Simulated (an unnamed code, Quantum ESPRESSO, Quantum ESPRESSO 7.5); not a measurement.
## Li chain with one bond drawn out by 1.0 Å: ballistic transmission

Wanted: the transmission near the Fermi level and the conductance of this junction: Li chain with one bond drawn out by 1.0 Å.

Method: plane-wave DFT, PBE, GBRV ultrasoft pseudopotentials (cross-check by the unnamed code with PAW datasets), in Quantum ESPRESSO 7.5.

**1. The structure**

The cell holds 10 atoms: 10 Li. Cell: a = 7.500 Å, b = 7.500 Å, c = 30.500 Å, α = 90.0°, β = 90.0°, γ = 90.0°. Regions: left lead, 5 atoms (5 Li); right lead, 5 atoms (5 Li). Vacuum lies along a and b. The structure is stacked along c, and the current runs across the ab planes.

Structure file:

```cif
data_structure
_symmetry_space_group_name_H-M 'P 1'
_symmetry_Int_Tables_number 1
_cell_length_a 7.5000
_cell_length_b 7.5000
_cell_length_c 30.5000
_cell_angle_alpha 90.000
_cell_angle_beta 90.000
_cell_angle_gamma 90.000
_cell_volume 1715.62
loop_
_atom_site_label
_atom_site_type_symbol
_atom_site_fract_x
_atom_site_fract_y
_atom_site_fract_z
_atom_site_occupancy
Li1 Li 0.50000 0.50000 0.00000 1
Li2 Li 0.50000 0.50000 0.09672 1
Li3 Li 0.50000 0.50000 0.19344 1
Li4 Li 0.50000 0.50000 0.29016 1
Li5 Li 0.50000 0.50000 0.38689 1
Li6 Li 0.50000 0.50000 0.51639 1
Li7 Li 0.50000 0.50000 0.61311 1
Li8 Li 0.50000 0.50000 0.70984 1
Li9 Li 0.50000 0.50000 0.80656 1
Li10 Li 0.50000 0.50000 0.90328 1
```

**2. Ground state**

One periodic cell holds a stretch of lead, the junction and more lead; the atoms stay as built.

Contents of scf.in:

```
&control
  prefix = 'scf'
  outdir = './out'
  pseudo_dir = './pseudo'
  calculation = 'scf'
  tprnfor = .true.
/
&system
  ibrav = 0
  nat = 10
  ntyp = 1
  ecutwfc = 34
  ecutrho = 170
  occupations = 'smearing'
  smearing = 'mv'
  degauss = 0.01
/
&electrons
  conv_thr = 1e-07
  mixing_beta = 0.25
  electron_maxstep = 120
  mixing_mode = 'local-TF'
/
ATOMIC_SPECIES
  Li  6.9400  li_pbe_v1.4.uspp.F.UPF
CELL_PARAMETERS angstrom
  7.50000000000000 0.00000000000000 0.00000000000000
  0.00000000000000 7.50000000000000 0.00000000000000
  0.00000000000000 0.00000000000000 30.50000000000000
ATOMIC_POSITIONS crystal
  Li  0.500000000000 0.500000000000 0.000000000000
  Li  0.500000000000 0.500000000000 0.096721311475
  Li  0.500000000000 0.500000000000 0.193442622951
  Li  0.500000000000 0.500000000000 0.290163934426
  Li  0.500000000000 0.500000000000 0.386885245902
  Li  0.500000000000 0.500000000000 0.516393442623
  Li  0.500000000000 0.500000000000 0.613114754098
  Li  0.500000000000 0.500000000000 0.709836065574
  Li  0.500000000000 0.500000000000 0.806557377049
  Li  0.500000000000 0.500000000000 0.903278688525
K_POINTS automatic
  1 1 3 0 0 0
```

Command:

```sh
OMP_NUM_THREADS=1 mpirun -n 2 pw.x -nk 1 -in scf.in > scf.out
```

The log of the run:

```text
Program PWSCF v.7.5 starts
[citation notice left out]

     Parallel version (MPI & OpenMP), running on       2 processor cores
     Number of MPI processes:                 2
     Threads/MPI process:                     1

     MPI processes distributed on     1 nodes
[...]
Current dimensions of program PWSCF are:
     Max number of different atomic species (ntypx) = 10
     Max number of k-points (npk) =  40000
     Max angular momentum in pseudopotentials (lmaxx) =  4
     Message from routine setup:
     using ibrav=0 with symmetry is DISCOURAGED, use correct ibrav instead

     R & G space division:  proc/nbgrp/npool/nimage =       2
     Subspace diagonalization in iterative solution of the eigenvalue problem:
     a serial algorithm will be used

     Parallelization info
     --------------------
     sticks:   dense  smooth     PW     G-vecs:    dense   smooth      PW
     Min        1354    1088    276               216696   155092   19782
     Max        1355    1089    277               216715   155105   19789
     Sum        2709    2177    553               433411   310197   39571

     Using Slab Decomposition

     bravais-lattice index     =            0
     lattice parameter (alat)  =      14.1729  a.u.
     unit-cell volume          =   11577.6114 (a.u.)^3
     number of atoms/cell      =           10
     number of atomic types    =            1
     number of electrons       =        30.00
     number of Kohn-Sham states=           19
     kinetic-energy cutoff     =      34.0000  Ry
     charge density cutoff     =     170.0000  Ry
     scf convergence threshold =      1.0E-07
     mixing beta               =       0.2500
     number of iterations used =            8  local-TF  mixing
     Exchange-correlation=  SLA  PW   PBX  PBC
                           (   1   4   3   4   0   0   0)

     celldm(1)=  14.172946  celldm(2)=   0.000000  celldm(3)=   0.000000
     celldm(4)=   0.000000  celldm(5)=   0.000000  celldm(6)=   0.000000

     crystal axes: (cart. coord. in units of alat)
               a(1) = (   1.000000   0.000000   0.000000 )
               a(2) = (   0.000000   1.000000   0.000000 )
               a(3) = (   0.000000   0.000000   4.066667 )

     reciprocal axes: (cart. coord. in units 2 pi/alat)
               b(1) = (  1.000000  0.000000  0.000000 )
               b(2) = (  0.000000  1.000000  0.000000 )
               b(3) = (  0.000000  0.000000  0.245902 )

     PseudoPot. # 1 for Li read from file:
     ./pseudo/li_pbe_v1.4.uspp.F.UPF
     Pseudo is Ultrasoft, Zval =  3.0
     Generated by new atomic code, or converted to UPF format
     Using radial grid of  751 points,  5 beta functions with:
                l(1) =   0
                l(2) =   0
                l(3) =   0
                l(4) =   1
                l(5) =   1
     Q(r) pseudized with 10 coefficients,  rinner =    1.150   1.150   1.150

     atomic species   valence    mass     pseudopotential
     Li                3.00     6.94000     Li( 1.00)

      8 Sym. Ops. (no inversion) found

   Cartesian axes

     site n.     atom                  positions (alat units)
         1        Li     tau(   1) = (   0.5000000   0.5000000   0.0000000  )
         2        Li     tau(   2) = (   0.5000000   0.5000000   0.3933333  )
         3        Li     tau(   3) = (   0.5000000   0.5000000   0.7866667  )
         4        Li     tau(   4) = (   0.5000000   0.5000000   1.1800000  )
         5        Li     tau(   5) = (   0.5000000   0.5000000   1.5733333  )
         6        Li     tau(   6) = (   0.5000000   0.5000000   2.1000000  )
         7        Li     tau(   7) = (   0.5000000   0.5000000   2.4933333  )
         8        Li     tau(   8) = (   0.5000000   0.5000000   2.8866667  )
         9        Li     tau(   9) = (   0.5000000   0.5000000   3.2800000  )
        10        Li     tau(  10) = (   0.5000000   0.5000000   3.6733333  )

     number of k points=     2  Marzari-Vanderbilt smearing, width (Ry)=  0.0100
                       cart. coord. in units 2pi/alat
        k(    1) = (   0.0000000   0.0000000   0.0000000), wk =   0.6666667
        k(    2) = (   0.0000000   0.0000000   0.0819672), wk =   1.3333333

     Dense  grid:   433411 G-vectors     FFT dimensions: (  60,  60, 240)

     Smooth grid:   310197 G-vectors     FFT dimensions: (  54,  54, 216)

     Estimated max dynamical RAM per process >     429.43 MB

     Estimated total dynamical RAM >     858.86 MB

     Initial potential from superposition of free atoms

     starting charge      25.4926, renormalised to      30.0000

     negative rho (up, down):  6.656E-06 0.000E+00
     Starting wfcs are   50 randomized atomic wfcs

     total cpu time spent up to now is        2.0 secs

     per-process dynamical memory:   122.4 Mb

     Self-consistent Calculation

     iteration #  1     ecut=    34.00 Ry     beta= 0.25
     Davidson diagonalization with overlap
     ethr =  1.00E-02,  avg # of iterations =  2.0

     negative rho (up, down):  1.060E-03 0.000E+00

     total cpu time spent up to now is        5.1 secs

     total energy              =    -144.94857862 Ry
     estimated scf accuracy    <       1.82681241 Ry

     iteration #  2     ecut=    34.00 Ry     beta= 0.25
[...]
negative rho (up, down):  6.241E-02 0.000E+00

[...]
total energy              =    -143.97263137 Ry
     estimated scf accuracy    <       1.36281945 Ry

     iteration #  3     ecut=    34.00 Ry     beta= 0.25
[...]
negative rho (up, down):  5.811E-02 0.000E+00

[...]
total energy              =    -143.97450053 Ry
     estimated scf accuracy    <       0.14651060 Ry

     iteration #  4     ecut=    34.00 Ry     beta= 0.25
[...]
negative rho (up, down):  1.508E-02 0.000E+00

[...]
total energy              =    -143.99230315 Ry
     estimated scf accuracy    <       0.04999947 Ry

     iteration #  5     ecut=    34.00 Ry     beta= 0.25
[...]
negative rho (up, down):  4.478E-03 0.000E+00

[...]
total energy              =    -144.00097947 Ry
     estimated scf accuracy    <       0.00697136 Ry

     iteration #  6     ecut=    34.00 Ry     beta= 0.25
[...]
negative rho (up, down):  7.608E-05 0.000E+00

[...]
total energy              =    -144.00109366 Ry
     estimated scf accuracy    <       0.00288393 Ry

     iteration #  7     ecut=    34.00 Ry     beta= 0.25
[...]
total energy              =    -144.00121216 Ry
     estimated scf accuracy    <       0.00047395 Ry

     iteration #  8     ecut=    34.00 Ry     beta= 0.25
[...]
total energy              =    -144.00126928 Ry
     estimated scf accuracy    <       0.00009085 Ry

     iteration #  9     ecut=    34.00 Ry     beta= 0.25
[...]
c_bands:  1 eigenvalues not converged
[...]
total energy              =    -144.00129741 Ry
     estimated scf accuracy    <       0.00001508 Ry

     iteration # 10     ecut=    34.00 Ry     beta= 0.25
[...]
total energy              =    -144.00132746 Ry
     estimated scf accuracy    <       0.00002946 Ry

     iteration # 11     ecut=    34.00 Ry     beta= 0.25
[...]
total energy              =    -144.00131429 Ry
     estimated scf accuracy    <       0.00002746 Ry

     iteration # 12     ecut=    34.00 Ry     beta= 0.25
[...]
total energy              =    -144.00131758 Ry
     estimated scf accuracy    <       0.00000274 Ry

     iteration # 13     ecut=    34.00 Ry     beta= 0.25
[...]
total energy              =    -144.00131976 Ry
     estimated scf accuracy    <       0.00000159 Ry

     iteration # 14     ecut=    34.00 Ry     beta= 0.25
[...]
total energy              =    -144.00132043 Ry
     estimated scf accuracy    <       0.00000035 Ry

     iteration # 15     ecut=    34.00 Ry     beta= 0.25
[...]
total energy              =    -144.00132053 Ry
     estimated scf accuracy    <       0.00000014 Ry

     iteration # 16     ecut=    34.00 Ry     beta= 0.25
[...]
End of self-consistent calculation

          k = 0.0000 0.0000 0.0000 ( 38827 PWs)   bands (ev):

   -51.0865 -51.0864 -50.7866 -50.7865 -50.7762 -50.7725 -50.7678 -50.7673
   -50.7105 -50.7103  -3.5627  -3.4586  -3.3960  -3.0949  -3.0230  -2.5290
    -2.4494  -1.8218  -1.7980

          k = 0.0000 0.0000 0.0820 ( 38731 PWs)   bands (ev):

   -51.0865 -51.0864 -50.7866 -50.7865 -50.7762 -50.7725 -50.7678 -50.7672
   -50.7105 -50.7103  -3.5544  -3.4941  -3.3350  -3.2001  -2.8913  -2.6972
    -2.2668  -2.0313  -1.6108

     the Fermi energy is    -2.7995 ev

!    total energy              =    -144.00132069 Ry
     estimated scf accuracy    <       0.00000002 Ry
     smearing contrib. (-TS)   =       0.00047428 Ry
     internal energy E=F+TS    =    -144.00179497 Ry

     The total energy is F=E-TS. E is the sum of the following terms:
     one-electron contribution =    -155.59369424 Ry
     hartree contribution      =      60.20303580 Ry
     xc contribution           =     -32.65185602 Ry
     ewald contribution        =     -15.95928051 Ry

     convergence has been achieved in  16 iterations

     Forces acting on atoms (cartesian axes, Ry/au):

     atom    1 type  1   force =     0.00000000    0.00000000   -0.00083947
     atom    2 type  1   force =     0.00000000    0.00000000    0.00111080
     atom    3 type  1   force =     0.00000000    0.00000000   -0.00150262
     atom    4 type  1   force =     0.00000000    0.00000000    0.00301207
     atom    5 type  1   force =     0.00000000    0.00000000    0.00697076
     atom    6 type  1   force =     0.00000000    0.00000000   -0.00705768
     atom    7 type  1   force =     0.00000000    0.00000000   -0.00300539
     atom    8 type  1   force =     0.00000000    0.00000000    0.00160641
     atom    9 type  1   force =     0.00000000    0.00000000   -0.00106336
     atom   10 type  1   force =     0.00000000    0.00000000    0.00076848

     Total force =     0.011181     Total SCF correction =     0.000058

[...]
=------------------------------------------------------------------------------=
   JOB DONE.
=------------------------------------------------------------------------------=
```

It took 48 s on 2 MPI ranks of Arm Neoverse V1, shared host; peak memory 0.84 GiB.

Read from the output:

```
free energy  : -1959.2378 eV
Fermi energy : -2.800 eV
```

The program's own clock; routines nest. Time by routine:

| routine | wall time (s) | calls |
| --- | --- | --- |
| PWSCF | 47.94 | 1 |
| electrons | 45.24 | 1 |
| c_bands | 19.98 | 16 |
| cegterg | 19.37 | 32 |
| h_psi | 16.96 | 140 |
| fftw | 16.03 | 3866 |
| vloc_psi | 14.29 | 140 |
| mix_rho | 12.23 | 16 |
| ffts | 7.84 | 1322 |
| sum_band | 6.89 | 16 |
| newd | 3.46 | 17 |
| v_of_rho | 2.8 | 17 |
| init_run | 1.98 | 1 |
| calbec | 1.86 | 180 |

The run needed 16 iterations to bring the estimated error under 1e-07 Ry; the largest force on any atom, held or free, is 0.18 eV/Å.

(Part 1 of 4 ends here.)

[Logs are printed without paths, hosts, clocks, repeated set-up lines and the standing remarks that a program may print on its own settings, such as how far it seeks lower states.]

[Hosts, paths, dates, database ids (printed as entryN), source tags and the programs' standing remarks are cut or masked in the printed files.]

[Maps of the electrostatic potential energy from the unnamed code leave out the sawtooth potential of an applied field or a dipole correction, so their vacuum need not be flat; planar profiles and work functions include it.]
